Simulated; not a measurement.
# 1T-HgF2 monolayer in a perpendicular field, part 3 of 4

Aim: how the 1T-HgF2 monolayer screens a field along its normal, and what the field does to its bands. A positive field points along +c.

Plane-wave DFT, PBE-D3(BJ), built-in PAW (the session's first sound run).

So far, gap on the k-mesh (eV): 1.86 in steps 2, 5, 6, 7 and 8.

**9. Response, atoms held**

This step: plane-wave DFT, PBE-D3(BJ), built-in PAW; response to a field along the normal, atoms held.

The dipoles give the slope, and the difference of two potentials shows where the field is screened.

Numbers from this step:

| Quantity | Value |
| --- | --- |
| equivalent conductor thickness p/(ε₀AE) | 2.512 Å |
| distance between the outer atoms | 2.029 Å |

Table of dipole of the cell by applied field:

| applied field (V/Å) | dipole of the cell (e·Å) |
| --- | --- |
| -0.050 | -0.00808 |
| 0.000 | -1.2e-6 |
| 0.050 | 0.00808 |
| 0.100 | 0.0162 |
| 0.200 | 0.0323 |
| 0.300 | 0.0485 |

Local field over the applied field, running mean. From the potentials at -0.05 and 0.05 V/Å; running mean over 2.5 Å. The local field over applied field by z:

| z (Å) | local field over applied field |
| --- | --- |
| 4.01 | 1.000 |
| 4.30 | 1.000 |
| 4.60 | 1.000 |
| 5.04 | 1.000 |
| 5.34 | 0.999 |
| 5.64 | 0.998 |
| 5.93 | 0.997 |
| 6.23 | 0.993 |
| 6.68 | 0.977 |
| 6.97 | 0.955 |
| 7.27 | 0.915 |
| 7.57 | 0.858 |
| 7.86 | 0.787 |
| 8.16 | 0.700 |
| 8.61 | 0.556 |
| 8.90 | 0.463 |
| 9.20 | 0.377 |
| 9.50 | 0.305 |
| 9.79 | 0.265 |
| 10.24 | 0.265 |
| 10.53 | 0.305 |
| 10.83 | 0.377 |
| 11.13 | 0.463 |
| 11.42 | 0.556 |
| 11.87 | 0.700 |
| 12.17 | 0.787 |
| 12.46 | 0.858 |
| 12.76 | 0.915 |
| 13.06 | 0.955 |
| 13.35 | 0.977 |
| 13.80 | 0.993 |
| 14.09 | 0.997 |
| 14.39 | 0.998 |
| 14.69 | 0.999 |
| 14.98 | 1.000 |
| 15.43 | 1.000 |
| 15.73 | 1.000 |
| 16.02 | 1.000 |

Electrons, planar mean, per unit field. Induced electron density against z:

| z (Å) | induced electron density (e/Å³ per V/Å) |
| --- | --- |
| 4.01 | 4.6e-8 |
| 4.30 | 1.0e-7 |
| 4.60 | 2.5e-7 |
| 5.04 | 9.0e-7 |
| 5.34 | 2.1e-6 |
| 5.64 | 5.0e-6 |
| 5.93 | 1.1e-5 |
| 6.23 | 2.6e-5 |
| 6.68 | 8.8e-5 |
| 6.97 | 1.9e-4 |
| 7.27 | 3.9e-4 |
| 7.57 | 7.8e-4 |
| 7.86 | 0.00147 |
| 8.16 | 0.00246 |
| 8.61 | 0.00281 |
| 8.90 | 0.00193 |
| 9.20 | 0.00298 |
| 9.50 | 8.9e-4 |
| 9.79 | -8.0e-5 |
| 10.24 | 8.0e-5 |
| 10.53 | -8.9e-4 |
| 10.83 | -0.00298 |
| 11.13 | -0.00193 |
| 11.42 | -0.00281 |
| 11.87 | -0.00246 |
| 12.17 | -0.00147 |
| 12.46 | -7.8e-4 |
| 12.76 | -3.9e-4 |
| 13.06 | -1.9e-4 |
| 13.35 | -8.8e-5 |
| 13.80 | -2.6e-5 |
| 14.09 | -1.1e-5 |
| 14.39 | -5.0e-6 |
| 14.69 | -2.1e-6 |
| 14.98 | -9.0e-7 |
| 15.43 | -2.5e-7 |
| 15.73 | -1.0e-7 |
| 16.02 | -4.6e-8 |

The smaller of the gaps on the path and on the k-mesh, counted as 0 under 0.03 eV. The gap stays at 1.86 eV for applied field from -0.05 to 0.3 V/Å.

By hand: between -0.05 and 0.05 V/Å the dipole changes by 0.01616 e·Å, a slope of 0.1616 e·Å²/V. A perfect conductor of thickness t has p = ε₀AEt, so t = 180.95 × 0.1616 / 11.638 = 2.51 Å (e/ε₀ = 180.95 V·Å, A in Å²).

The induced dipole is that of a conductor 2.51 Å thick.

**10. Same geometry, cutoff 420 eV, functional LDA**

This step: plane-wave DFT, LDA, built-in PAW.

The geometry is kept and the functional is LDA; other changes against the main runs: SCF threshold 1.0e-10 → 1.0e-09 eV, k-mesh 18×18×1 → 12×12×1 and no dispersion term, which doesn't act on the electrons.

Contents of input.yaml:

```yaml
crystal:
  lattice:
    - [3.6658962424, 0.0, 0.0]
    - [-1.8329481212, 3.1747592735, 0.0]
    - [0.0, 0.0, 20.0292834572]
  atoms:
    - { symbol: F, position: [0.6666666667, 0.3333333333, 0.4493420855] }
    - { symbol: Hg, position: [0.0, 0.0, 0.5] }
    - { symbol: F, position: [0.3333333333, 0.6666666667, 0.5506579145] }
kpoints:
  mp_grid: { grid: [12, 12, 1] }
hamiltonian:
  xc: lda
scf:
  occupations: { method: fermi_dirac, width: 0.05 }
  convergence: { dr2_threshold: 1.0e-09 }
efield:
  axis: 3
  dipole_correction: true
  ramp_position: 0.9136
  ramp_width: 0.1727
  amplitude: 0.1
output:
  write_potential: true
  write_density: true
  volumetric_format: npy
```

Command:

```sh
$ dft run input.yaml --threads 2 --pin off --max-ram 3072MiB --backend cpu --events-out ev --progress --plain --runs-dir out
```

Numbers of over 12 decimals in the logs are rounded to 6 here.

Output:

```text
[...]
Crystal: 3 atoms, lattice volume = 233.108 Å³
Basis set: ecut = 420 eV, 4531 PW (Γ)
Bands: 21, of which v1, the nominal top of the filled ones, is band 17 counted from 1 (16 counted from 0)
Symmetry: 6 space group operations
k-points: 19 of 144 (time reversal used)
[...]
SCF iter   1: F=—  HF=-15109.671378 eV  |F-HF|=—  |Δ(HF+E_count)|=         —  Δρ=4.51e-2  dr2=5.29e0  ethr=3.10e-3  p=0.020 e·Å  D=1.59e-2 V/Å  ΔV_dip=-0.32 eV  dr2_dipole=5.37e-5  V_vac-E_F(+/−)=8.01/6.74 eV  ⟨swp⟩=6.6  Hψ=1951  notcnv=0
[...]
SCF iter  10: F=-15108.046622 eV  HF=-15108.046622 eV  |F-HF|=1.09e-11  |Δ(HF+E_count)|=   2.20e-9  Δρ=2.25e-7  dr2=8.07e-11  ethr=2.94e-12  p=0.016 e·Å  D=1.26e-2 V/Å  ΔV_dip=-0.25 eV  dr2_dipole=2.24e-12  V_vac-E_F(+/−)=8.26/6.92 eV  ⟨swp⟩=4.8  Hψ=1249  notcnv=0
SCF 1 converged in 10 iterations: F = -15108.046622 eV  dr2 = 8.07e-11
[...]
SCF converged after 10 iterations
Free energy (F): -15108.046622 eV
[...]
Internal energy: -15108.046622 eV  (E = F + TS)
E sigma→0 (E₀):  -15108.046622 eV
Fermi energy:    -4.835646 eV
Dipole field:    D = 0.012578 V/Å  (p = 0.016203 e·Å, saw-weighted, corrected)
Work function:   not extracted (applied field tilts the vacuum); planar V_es + V_field profile in the machine report
[...]
--- Band table (eV; the first three rows and the last of 19) ---
  k-point 0: bands = [... 13 lower, -7.7170, -7.3245, -5.7504, -5.7504, -4.0268, 0.6352, 2.3627, 3.0775]
  k-point 1: bands = [... 13 lower, -7.4666, -7.2901, -5.8565, -5.7780, -3.8604, 0.7753, 2.4629, 3.1644]
  k-point 2: bands = [... 13 lower, -7.3777, -7.2160, -6.1240, -5.8422, -3.4039, 1.1606, 2.7588, 3.4136]
  k-point 18: bands = [... 13 lower, -7.7365, -7.7273, -6.3764, -6.3698, -1.0359, 3.8798, 3.9527, 3.9753]
```

The job ended after 5.3 s (2 threads of Intel Xeon Platinum 8375C at 2.90GHz (Ice Lake), shared host; peak memory 0.47 GiB).

This step gave:

* dipole along the normal: 0.01620 e·Å

The dipole is 0.0162 e·Å.

**11. Same geometry, cutoff 420 eV, functional LDA (run 2)**

The same run in the opposite field.

Edit input.yaml of step 10 so:

```diff
@@ -21,3 +21,3 @@
   ramp_width: 0.1727
-  amplitude: 0.1
+  amplitude: -0.1
 output:
```

Output:

```text
[...]
Crystal: 3 atoms, lattice volume = 233.108 Å³
Basis set: ecut = 420 eV, 4531 PW (Γ)
Bands: 21, of which v1, the nominal top of the filled ones, is band 17 counted from 1 (16 counted from 0)
Symmetry: 6 space group operations
k-points: 19 of 144 (time reversal used)
[...]
--- Band table (eV; the first three rows and the last of 19) ---
  k-point 0: bands = [... 13 lower, -7.7171, -7.3247, -5.7506, -5.7506, -4.0270, 0.6350, 2.3627, 3.0776]
  k-point 1: bands = [... 13 lower, -7.4667, -7.2902, -5.8567, -5.7782, -3.8605, 0.7751, 2.4629, 3.1645]
  k-point 2: bands = [... 13 lower, -7.3778, -7.2162, -6.1241, -5.8424, -3.4040, 1.1604, 2.7588, 3.4137]
  k-point 18: bands = [... 13 lower, -7.7366, -7.7275, -6.3766, -6.3699, -1.0361, 3.8796, 3.9525, 3.9751]
[key lines of the parts left out:]
SCF converged after 10 iterations
Free energy (F): -15108.046622 eV
Fermi energy:    -4.835820 eV
Dipole field:    D = -0.012578 V/Å  (p = -0.016203 e·Å, saw-weighted, corrected)
```

Wall time 4.6 s (2 threads); peak memory 0.47 GiB; 8.7 s of CPU time.

The dipole is -0.0162 e·Å.

**12. Response at this level**

This step: plane-wave DFT, LDA, built-in PAW; response to a field along the normal, atoms held.

The two signs of the field give the slope at this level.

Numbers from this step:

```
equivalent conductor thickness p/(ε₀AE) : 2.519 Å
```

The induced dipole is that of a conductor 2.52 Å thick.

**13. Same geometry, cutoff 420 eV, functional PBE**

This step: plane-wave DFT, PBE, built-in PAW.

The geometry is kept and the functional is PBE; other changes against the main runs: SCF threshold 1.0e-10 → 1.0e-09 eV, k-mesh 18×18×1 → 12×12×1 and no dispersion term, which doesn't act on the electrons.

Edit input.yaml of step 11 so:

```diff
@@ -12,3 +12,3 @@
 hamiltonian:
-  xc: lda
+  xc: pbe
 scf:
@@ -21,3 +21,3 @@
   ramp_width: 0.1727
-  amplitude: -0.1
+  amplitude: 0.1
 output:
```

Output:

```text
[...]
Crystal: 3 atoms, lattice volume = 233.108 Å³
Basis set: ecut = 420 eV, 4531 PW (Γ)
Bands: 21, of which v1, the nominal top of the filled ones, is band 17 counted from 1 (16 counted from 0)
Symmetry: 6 space group operations
k-points: 19 of 144 (time reversal used)
[...]
--- Band table (eV; the first three rows and the last of 19) ---
  k-point 0: bands = [... 13 lower, -7.2918, -6.9274, -5.3900, -5.3900, -3.5300, 1.0528, 2.3545, 3.0616]
  k-point 1: bands = [... 13 lower, -7.0713, -6.8944, -5.4938, -5.4169, -3.3614, 1.1864, 2.4557, 3.1515]
  k-point 2: bands = [... 13 lower, -6.9915, -6.8236, -5.7562, -5.4792, -2.9003, 1.5567, 2.7554, 3.4153]
  k-point 18: bands = [... 13 lower, -7.3523, -7.3431, -6.0065, -5.9996, -0.5029, 4.3679, 4.5604, 4.5839]
[key lines of the parts left out:]
SCF converged after 10 iterations
Free energy (F): -15428.662180 eV
Fermi energy:    -4.405941 eV
Dipole field:    D = 0.012541 V/Å  (p = 0.016156 e·Å, saw-weighted, corrected)
```

Run time: 5.4 s. Hardware: 2 threads; peak memory 0.47 GiB; 10 s of CPU time.

The dipole is 0.0162 e·Å.

**14. Same geometry, cutoff 420 eV, functional PBE (run 2)**

The same run in the opposite field.

Edit input.yaml of step 13 so:

```diff
@@ -21,3 +21,3 @@
   ramp_width: 0.1727
-  amplitude: 0.1
+  amplitude: -0.1
 output:
```

Output:

```text
[...]
Crystal: 3 atoms, lattice volume = 233.108 Å³
Basis set: ecut = 420 eV, 4531 PW (Γ)
Bands: 21, of which v1, the nominal top of the filled ones, is band 17 counted from 1 (16 counted from 0)
Symmetry: 6 space group operations
k-points: 19 of 144 (time reversal used)
[...]
--- Band table (eV; the first three rows and the last of 19) ---
  k-point 0: bands = [... 13 lower, -7.2920, -6.9275, -5.3902, -5.3902, -3.5302, 1.0527, 2.3545, 3.0617]
  k-point 1: bands = [... 13 lower, -7.0714, -6.8946, -5.4940, -5.4171, -3.3616, 1.1862, 2.4557, 3.1516]
  k-point 2: bands = [... 13 lower, -6.9917, -6.8237, -5.7564, -5.4794, -2.9005, 1.5565, 2.7554, 3.4154]
  k-point 18: bands = [... 13 lower, -7.3524, -7.3433, -6.0067, -5.9998, -0.5031, 4.3677, 4.5602, 4.5837]
[key lines of the parts left out:]
SCF converged after 10 iterations
Free energy (F): -15428.662180 eV
Fermi energy:    -4.406116 eV
Dipole field:    D = -0.012541 V/Å  (p = -0.016156 e·Å, saw-weighted, corrected)
```

The job ended after 4.5 s (2 threads; peak memory 0.48 GiB).

The dipole is -0.0162 e·Å.

**15. Response at this level**

This step: plane-wave DFT, PBE, built-in PAW; response to a field along the normal, atoms held.

The induced dipole is that of a conductor 2.51 Å thick.

**16. Same geometry, cutoff 500 eV, functional r2SCAN**

This step: plane-wave DFT, r2SCAN, built-in PAW.

The geometry is kept and the functional is r2SCAN; other changes against the main runs: SCF threshold 1.0e-10 → 1.0e-09 eV, cutoff 420 → 500, k-mesh 18×18×1 → 12×12×1 and no dispersion term, which doesn't act on the electrons.

Edit input.yaml of step 14 so:

```diff
@@ -12,3 +12,3 @@
 hamiltonian:
-  xc: pbe
+  xc: r2scan
 scf:
@@ -21,3 +21,3 @@
   ramp_width: 0.1727
-  amplitude: -0.1
+  amplitude: 0.1
 output:
```

Output:

```text
[...]
Crystal: 3 atoms, lattice volume = 233.108 Å³
Basis set: ecut = 500 eV, 5965 PW (Γ), exchange–correlation on 108×108×600 points (64 copies of the dense FFT grid, shifted against one another)
Bands: 21, of which v1, the nominal top of the filled ones, is band 17 counted from 1 (16 counted from 0)
Symmetry: 6 space group operations
k-points: 19 of 144 (time reversal used)
[...]
--- Band table (eV; the first three rows and the last of 19) ---
  k-point 0: bands = [... 13 lower, -7.7291, -7.3912, -5.8105, -5.8105, -3.4827, 1.3618, 2.5515, 3.3794]
  k-point 1: bands = [... 13 lower, -7.5154, -7.3589, -5.9127, -5.8377, -3.3098, 1.4988, 2.6548, 3.4719]
  k-point 2: bands = [... 13 lower, -7.4471, -7.2896, -6.1728, -5.9005, -2.8374, 1.8796, 2.9626, 3.7400]
  k-point 18: bands = [... 13 lower, -7.8120, -7.8015, -6.4410, -6.4346, -0.3625, 4.7456, 4.8587, 4.8915]
[key lines of the parts left out:]
SCF converged after 11 iterations
Free energy (F): -15445.976228 eV
Fermi energy:    -4.592371 eV
Dipole field:    D = 0.012129 V/Å  (p = 0.015626 e·Å, saw-weighted, corrected)
```

Wall time 19 s (2 threads); peak memory 0.82 GiB.

The dipole is 0.0156 e·Å.

**17. Same geometry, cutoff 500 eV, functional r2SCAN (run 2)**

The same run in the opposite field.

Edit input.yaml of step 16 so:

```diff
@@ -21,3 +21,3 @@
   ramp_width: 0.1727
-  amplitude: 0.1
+  amplitude: -0.1
 output:
```

Output:

```text
[...]
Crystal: 3 atoms, lattice volume = 233.108 Å³
Basis set: ecut = 500 eV, 5965 PW (Γ), exchange–correlation on 108×108×600 points (64 copies of the dense FFT grid, shifted against one another)
Bands: 21, of which v1, the nominal top of the filled ones, is band 17 counted from 1 (16 counted from 0)
Symmetry: 6 space group operations
k-points: 19 of 144 (time reversal used)
[...]
--- Band table (eV; the first three rows and the last of 19) ---
  k-point 0: bands = [... 13 lower, -7.7293, -7.3914, -5.8107, -5.8107, -3.4828, 1.3616, 2.5515, 3.3796]
  k-point 1: bands = [... 13 lower, -7.5156, -7.3590, -5.9129, -5.8379, -3.3100, 1.4986, 2.6548, 3.4720]
  k-point 2: bands = [... 13 lower, -7.4473, -7.2898, -6.1730, -5.9007, -2.8376, 1.8794, 2.9626, 3.7401]
  k-point 18: bands = [... 13 lower, -7.8121, -7.8016, -6.4412, -6.4347, -0.3627, 4.7454, 4.8585, 4.8914]
[key lines of the parts left out:]
SCF converged after 11 iterations
Free energy (F): -15445.976228 eV
Fermi energy:    -4.592547 eV
Dipole field:    D = -0.012129 V/Å  (p = -0.015626 e·Å, saw-weighted, corrected)
```

Elapsed: 16 s, on 2 threads; peak memory 0.82 GiB; 31 s of CPU time.

The dipole is -0.0156 e·Å.

**18. Response at this level**

This step: plane-wave DFT, r2SCAN, built-in PAW; response to a field along the normal, atoms held.

The induced dipole is that of a conductor 2.43 Å thick.

**19. Same geometry, cutoff 420 eV, functional HSE06**

This step: plane-wave DFT, HSE06, built-in PAW.

The geometry is kept and the functional is HSE06; other changes against the main runs: SCF threshold 1.0e-10 → 1.0e-09 eV, k-mesh 18×18×1 → 12×12×1 and no dispersion term, which doesn't act on the electrons.

Edit input.yaml of step 17 so:

```diff
@@ -12,3 +12,3 @@
 hamiltonian:
-  xc: r2scan
+  xc: hse06
 scf:
@@ -21,3 +21,3 @@
   ramp_width: 0.1727
-  amplitude: -0.1
+  amplitude: 0.1
 output:
```

Output:

```text
[...]
Crystal: 3 atoms, lattice volume = 233.108 Å³
Basis set: ecut = 420 eV, 4531 PW (Γ)
Bands: 21, of which v1, the nominal top of the filled ones, is band 17 counted from 1 (16 counted from 0)
Symmetry: 6 space group operations
k-points: 19 of 144 (time reversal used)
[...]
k-point 0: bands = [... 13 lower, -8.7068, -8.4174, -6.7467, -6.7467, -3.1336, 1.4156]
  k-point 1: bands = [... 13 lower, -8.5240, -8.3849, -6.8533, -6.7745, -2.9505, 1.5493]
  k-point 2: bands = [... 13 lower, -8.4784, -8.3156, -7.1265, -6.8384, -2.4493, 1.9225]
  k-point 18: bands = [... 13 lower, -8.8844, -8.8720, -7.4172, -7.4114, 0.2332, 4.9403]
  guard bands above this table: 2 of the run's 21 bands. The solve was not asked for them (output.publish_guard_bands: true or output.eigenvalues: true publishes all)
[key lines of the parts left out:]
Free energy (F): -15431.432388 eV
Fermi energy:    -4.885667 eV
Dipole field:    D = 0.011738 V/Å  (p = 0.015122 e·Å, saw-weighted, corrected)
```

It took 4.1 min on 2 threads; peak memory 2.4 GiB; 8.1 min of CPU time.

The dipole is 0.0151 e·Å.

**20. Same geometry, cutoff 420 eV, functional HSE06 (run 2)**

The same run in the opposite field.

Edit input.yaml of step 19 so:

```diff
@@ -21,3 +21,3 @@
   ramp_width: 0.1727
-  amplitude: 0.1
+  amplitude: -0.1
 output:
```

Output:

```text
[...]
Crystal: 3 atoms, lattice volume = 233.108 Å³
Basis set: ecut = 420 eV, 4531 PW (Γ)
Bands: 21, of which v1, the nominal top of the filled ones, is band 17 counted from 1 (16 counted from 0)
Symmetry: 6 space group operations
k-points: 19 of 144 (time reversal used)
[...]
--- Band table (eV; the first three rows and the last of 19) ---
  k-point 0: bands = [... 13 lower, -8.7070, -8.4175, -6.7468, -6.7468, -3.1338, 1.4154]
  k-point 1: bands = [... 13 lower, -8.5242, -8.3851, -6.8534, -6.7747, -2.9507, 1.5491]
  k-point 2: bands = [... 13 lower, -8.4786, -8.3158, -7.1267, -6.8386, -2.4495, 1.9223]
  k-point 18: bands = [... 13 lower, -8.8846, -8.8722, -7.4174, -7.4116, 0.2330, 4.9402]
[...]
[key lines of the parts left out:]
Free energy (F): -15431.432388 eV
Fermi energy:    -4.885843 eV
Dipole field:    D = -0.011738 V/Å  (p = -0.015122 e·Å, saw-weighted, corrected)
```

The job ended after 5.8 min (2 threads; peak memory 2.3 GiB; 11 min of CPU time).

The dipole is -0.0151 e·Å.

**21. Side by side**

Times are for 2 threads of Intel Xeon Platinum 8375C at 2.90GHz (Ice Lake), shared host. Results by setting:

| no. | functional | field | dipole along the normal (e·Å) | time | memory (GiB) |
| --- | --- | --- | --- | --- | --- |
| 1 | lda | 0.1 V/Å | 0.01620 | 5.3 s | 0.47 |
| 2 | lda | -0.1 V/Å | -0.01620 | 4.6 s | 0.47 |
| 3 | pbe | 0.1 V/Å | 0.01616 | 5.4 s | 0.47 |
| 4 | pbe | -0.1 V/Å | -0.01616 | 4.5 s | 0.48 |
| 5 | r2scan | 0.1 V/Å | 0.01563 | 19 s | 0.82 |
| 6 | r2scan | -0.1 V/Å | -0.01563 | 16 s | 0.82 |
| 7 | hse06 | 0.1 V/Å | 0.01512 | 4.1 min | 2.4 |
| 8 | hse06 | -0.1 V/Å | -0.01512 | 5.8 min | 2.3 |

**22. Response at this level**

This step: plane-wave DFT, HSE06, built-in PAW; response to a field along the normal, atoms held.

The induced dipole is that of a conductor 2.35 Å thick.

(Continued in part 4 of 4.)

[Logs are printed without paths, hosts, clocks, repeated set-up lines and the standing remarks that a program may print on its own settings, such as how far it seeks lower states.]

[Hosts, paths, dates, database ids (printed as entryN), source tags and the programs' standing remarks are cut or masked in the printed files.]

[Maps of the electrostatic potential energy from the program leave out the sawtooth potential of an applied field or a dipole correction, so their vacuum need not be flat; planar profiles and work functions include it.]
